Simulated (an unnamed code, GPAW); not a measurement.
# STM contrast on 2H-WSeTe monolayer, part 2 of 3

Wanted: filled- and empty-state images of 2H-WSeTe monolayer, with its work function.

GPAW 26.7.0 and the unnamed code; unnamed-code plane waves; layer without images along its normal, relaxation of atoms and in-plane cell (the session's first sound run).

So far. Step 2 (Relaxing the atoms): The relaxation lowered the energy of the cell by 0.420 eV.

**3. The slab's potential**

The work function is the vacuum plateau of the electrostatic potential less the Fermi level; a dipole layer lets the two faces have plateaus of their own.

This step: GPAW, PAW setups; slab in vacuum (GPAW 26.7.0).

The cell differs from the one that the last finished run ended in (c 31.515 → 21.497 Å).

run.py

```python
import json
import numpy as np
from ase import Atoms
from ase.dft.stm import STM
from gpaw import GPAW, PW

slab = Atoms(
    ['Te', 'W', 'Se'],
    positions=[
        [0.00000, 1.98458, 9.00000],
        [0.00000, -0.00000, 10.87279],
        [0.00000, 1.98458, 12.49651]],
    cell=[[3.4374, 0.0, 0.0], [-1.7187, 2.97687, 0.0], [0.0, 0.0, 21.4965]],
    pbc=[True, True, False])

slab.calc = GPAW(mode=PW(400), xc='PBE', kpts={'size': (9, 9, 1), 'gamma': True},
                 occupations={'name': 'fermi-dirac', 'width': 0.05}, nbands='140%',
                 convergence={'density': 1e-05}, maxiter=200,
                 poissonsolver={'dipolelayer': 'xy'},
                 symmetry={'tolerance': 1e-3}, txt='slab.txt')
result = {}
energy = slab.get_potential_energy()
fermi = slab.calc.get_fermi_level()
v = slab.calc.get_electrostatic_potential().mean((0, 1)) - fermi
n = slab.calc.get_pseudo_density().mean((0, 1))
L = slab.cell[2, 2]
z = np.arange(len(v)) * L / len(v)
low, high = slab.positions[:, 2].min(), slab.positions[:, 2].max()
below, above = np.interp([low - 6.8, high + 6.8], z, v)
slopes = [np.interp(x, z, np.gradient(v, z)) for x in (low - 6.8, high + 6.8)]
eps = np.array([[slab.calc.get_eigenvalues(k, s) for k in range(len(slab.calc.get_ibz_k_points()))]
                for s in range(slab.calc.get_number_of_spins())]) - fermi
top, bottom = eps[eps < 0].max(), eps[eps > 0].min()
dipole = slab.get_dipole_moment()[2]
print(f'energy {energy:.4f} eV, Fermi level {fermi:.4f} eV, dipole {dipole:.5f} e A')
print(f'potential 6.8 A off the faces, from the Fermi level: lower {below:.4f} eV, upper {above:.4f} eV')
print(f'slope of the potential there: lower {slopes[0]:.5f}, upper {slopes[1]:.5f} eV/A')
print(f'nearest levels on the mesh: {top:.4f} and {bottom:.4f} eV')
print('magnetic moment', round(slab.get_magnetic_moment(), 3))
result.update(energy=energy, fermi=fermi, dipole=dipole, below=below, above=above, slopes=slopes, edges=[top, bottom],
              z=z.tolist(), v=v.tolist(), n=n.tolist(), positions=slab.positions.tolist(),
              forces=slab.get_forces(apply_constraint=False).tolist(), moments=slab.get_magnetic_moments().tolist())

# Images need the states of the whole zone, up to time reversal
slab.calc = slab.calc.fixed_density(symmetry={'point_group': False}, txt='states.txt',
                                    convergence={'bands': 'CBM+1.3'})
stm = STM(slab)
result['stm'] = []
for bias in [-1.0, 1.0]:
    height = high + 3.0
    current = stm.get_averaged_current(bias, height)
    x, y, h = stm.scan(bias, current)
    i, f = divmod(height / L * stm.ldos.shape[2], 1)
    I = abs((1 - f) * stm.ldos[:, :, int(i)] + f * stm.ldos[:, :, int(i) + 1])
    print(f'bias {bias} V: mean current at 3.0 A {current:.4e}, corrugation {np.ptp(h):.4f} A')
    result['stm'].append(dict(bias=bias, current=current, h=(h - high).tolist(), I=I.tolist()))
json.dump(result, open('result.json', 'w'))
```

Command:

```console
$ OMP_NUM_THREADS=1 OPENBLAS_NUM_THREADS=1 python run.py
```

Log:

```text
energy -19.1218 eV, Fermi level -0.1673 eV, dipole -0.03894 e A
potential 6.8 A off the faces, from the Fermi level: lower 3.9279 eV, upper 4.6131 eV
slope of the potential there: lower 0.00003, upper -0.00004 eV/A
nearest levels on the mesh: -0.6734 and 0.6747 eV
magnetic moment 0.0
bias -1.0 V: mean current at 3.0 A 3.2391e-05, corrugation 0.2387 A
bias 1.0 V: mean current at 3.0 A 2.5217e-05, corrugation 0.1753 A
```

This step gave:

```
dipole along the normal                    : -0.03894 e·Å
levels nearest the Fermi level on the mesh : -0.6734, 0.6747 eV from the Fermi level
upper work function                        : 4.613 eV
lower work function                        : 3.928 eV
corrugation -1                             : 0.2387 Å
corrugation 1                              : 0.1753 Å
upper ionisation energy                    : 5.286 eV
```

Electrostatic potential energy of an electron (without an applied field's), less the Fermi level, planar mean against z:

z (Å), electrostatic potential energy of an electron (without an applied field's), less the Fermi level, planar mean (eV) and a bar from the least value:
```
      0.0        4.3 ##############################
      0.5        3.9 #############################
      1.0        3.9 #############################
      1.5        3.9 #############################
      2.0        3.9 #############################
      2.5        3.9 #############################
      3.0        3.9 #############################
      3.5        3.9 #############################
      4.0        3.9 #############################
      4.5        3.9 #############################
      5.0        3.9 #############################
      5.5        3.9 #############################
      6.0        3.9 #############################
      6.5        3.9 #############################
      7.0        3.7 #############################
      7.5        2.9 ############################
      8.0       -0.3 #########################
      8.5      -10.7 #############
      9.0      -22.7 
      9.5      -11.5 ############
     10.0       -5.2 ###################
     10.5      -14.1 #########
     11.0      -19.3 ####
     11.5       -8.3 ################
     12.0       -8.5 ################
     12.5      -18.9 ####
     13.0       -5.8 ###################
     13.5        2.1 ###########################
     14.0        4.0 #############################
     14.5        4.5 ##############################
     15.0        4.6 ##############################
     15.5        4.6 ##############################
     16.0        4.6 ##############################
     16.5        4.6 ##############################
     17.0        4.6 ##############################
     17.5        4.6 ##############################
     18.0        4.6 ##############################
     18.5        4.6 ##############################
     19.0        4.6 ##############################
     19.5        4.6 ##############################
     20.0        4.6 ##############################
     20.5        4.6 ##############################
     21.0        4.6 ##############################
```

The pseudo valence density, planar mean oscillates, so the rows of the table below give means over windows of 1 Å about each position, cut where the curve ends. Its maxima inside the range that stand out by 2 % of the span (Å: e/Å³): 8.4: 0.303, 11.0: 1.26, 12.9: 0.358. Its minima: 9.0: 0.113, 12.5: 0.212.

Table of pseudo valence density, planar mean by z; means over each step:

z (Å), pseudo valence density, planar mean (e/Å³) and a bar:
```
        5       0.00 
        6       0.00 
        7       0.02 
        8       0.17 #####
        9       0.23 #######
       10       0.45 ##############
       11       0.96 ##############################
       12       0.41 #############
       13       0.26 ########
       14       0.04 #
       15       0.00 
       16       0.00
```

Tip height over the top atom over a1 and a2. Sample bias -1 V, constant current at the mean current 3.0 Å over the top atom.

Ten even steps from '0' (2.89 Å) to '9' (3.13 Å):
```
0023456776543200
1234678887643210
2346789987643211
3467899987643212
4578999987543223
5689999986532223
6789999876432234
6788888764322234
6677776643222234
5566655432222234
4444443322222233
3333332222222223
2222222222222222
1011122333332211
0001233444433210
0012345666543210
```
Columns: a1 from 0 to 0.938; rows upwards: a2 from 0 to 0.938.

Local density of states summed over the bias window over a1 and a2. Sample bias -1 V, constant height 3.0 Å over the top atom.

Ten even steps from '0' (2.54 × 1e-5 arbitrary) to '9' (4.39 × 1e-5 arbitrary):
```
0012345665432100
0123567776532100
1235678876532111
2356899986532111
3467999976432112
4578999875422122
4678998764321123
5677877653221223
4566665432211223
4455544322111223
3333332221111222
2222222111111122
1111111122221111
0001112222222111
0001122333322110
0001234454432100
```
Columns: a1 from 0 to 0.938; rows upwards: a2 from 0 to 0.938.

Tip height over the top atom over a1 and a2. Sample bias 1 V, constant current at the mean current 3.0 Å over the top atom.

Values in Å, 16 rows by 16 columns:
```
2.92 2.93 2.95 2.97 2.99 3.02 3.04 3.05 3.05 3.04 3.02 2.99 2.97 2.95 2.93 2.92
2.93 2.95 2.97 2.99 3.02 3.04 3.06 3.06 3.06 3.04 3.02 2.99 2.97 2.95 2.93 2.93
2.95 2.97 2.99 3.02 3.05 3.06 3.07 3.07 3.06 3.05 3.02 2.99 2.97 2.95 2.94 2.94
2.97 2.99 3.02 3.05 3.07 3.08 3.08 3.08 3.07 3.05 3.02 2.99 2.97 2.96 2.95 2.96
2.99 3.02 3.04 3.06 3.08 3.08 3.08 3.08 3.06 3.04 3.02 2.99 2.97 2.97 2.97 2.97
3.01 3.04 3.06 3.07 3.08 3.08 3.08 3.07 3.06 3.04 3.01 2.99 2.98 2.97 2.98 2.99
3.03 3.05 3.06 3.07 3.08 3.08 3.07 3.06 3.05 3.03 3.01 2.99 2.98 2.98 2.99 3.01
3.04 3.05 3.06 3.06 3.07 3.06 3.06 3.05 3.04 3.02 3.00 2.99 2.98 2.99 3.00 3.02
3.03 3.04 3.04 3.05 3.05 3.04 3.04 3.03 3.02 3.00 3.00 2.99 2.99 3.00 3.00 3.02
3.01 3.02 3.02 3.02 3.02 3.02 3.01 3.01 3.00 3.00 2.99 2.99 2.99 3.00 3.00 3.01
2.99 2.99 2.99 2.99 2.99 2.99 2.99 2.99 2.99 2.99 2.99 2.99 2.99 2.99 2.99 2.99
2.97 2.97 2.97 2.97 2.97 2.97 2.98 2.98 2.98 2.99 2.99 2.99 2.98 2.98 2.98 2.97
2.95 2.95 2.95 2.95 2.96 2.97 2.97 2.98 2.99 3.00 3.00 2.99 2.98 2.97 2.97 2.96
2.93 2.93 2.93 2.94 2.95 2.97 2.98 2.99 3.00 3.00 3.00 2.99 2.98 2.97 2.95 2.94
2.92 2.92 2.93 2.94 2.96 2.97 2.99 3.01 3.02 3.02 3.01 2.99 2.97 2.96 2.94 2.93
2.91 2.92 2.93 2.95 2.97 2.99 3.01 3.03 3.04 3.03 3.01 2.99 2.97 2.95 2.93 2.92
```
Columns: a1 from 0 to 0.938; rows upwards: a2 from 0 to 0.938.

Local density of states summed over the bias window over a1 and a2. Sample bias 1 V, constant height 3.0 Å over the top atom.

Ten even steps from '_' (2.07 × 1e-5 arbitrary) to '@' (3.01 × 1e-5 arbitrary):
```
__..::--==++**####**++==--::..__
..::--==++####%%####++==--::..__
::--==++##%%%%%%%%##++==--::....
--==++##%%@@@@@@%%##++==--::::::
==++##%%@@@@@@@@%%##++==--------
++**##%%@@@@@@%%##**++==------==
**##%%%%@@@@%%%%##**++==----==++
**####%%%%%%####**++==========++
****########****++++========++++
++++++++++++++++==============++
================================
----------------==========------
::::::::::------========------::
........::----====++====----::..
______..::--==++++++++==--::..__
____..::--==++******++==--::..__
```
Columns: a1 from 0 to 0.938; rows upwards: a2 from 0 to 0.938.

Force by atom:

| atom | x (eV/Å) | y (eV/Å) | z (eV/Å) | size |
| --- | --- | --- | --- | --- |
| Te1 | 0.0000 | 0.0000 | 0.0668 | 0.0668 |
| W2 | 0.0000 | 0.0000 | -0.0657 | 0.0657 |
| Se3 | 0.0000 | 0.0000 | -0.0011 | 0.0011 |

The layer is gapped, so the Fermi level lies somewhere inside the gap, set by smearing and numerics, and these work functions are no property of the material; the band edges below the vacuum level are. The potential is flat to 4.0e-5 eV/Å where it is read, so the vacuum is wide enough. The geometry is the other program's minimum; here the largest force on a free atom is 0.067 eV/Å.

[end of part 2 of 3]

[Logs are printed without paths, hosts, clocks, repeated set-up lines and the standing remarks that a program may print on its own settings, such as how far it seeks lower states.]

[Hosts, paths, dates, database ids (printed as entryN), source tags and the programs' standing remarks are cut or masked in the printed files.]
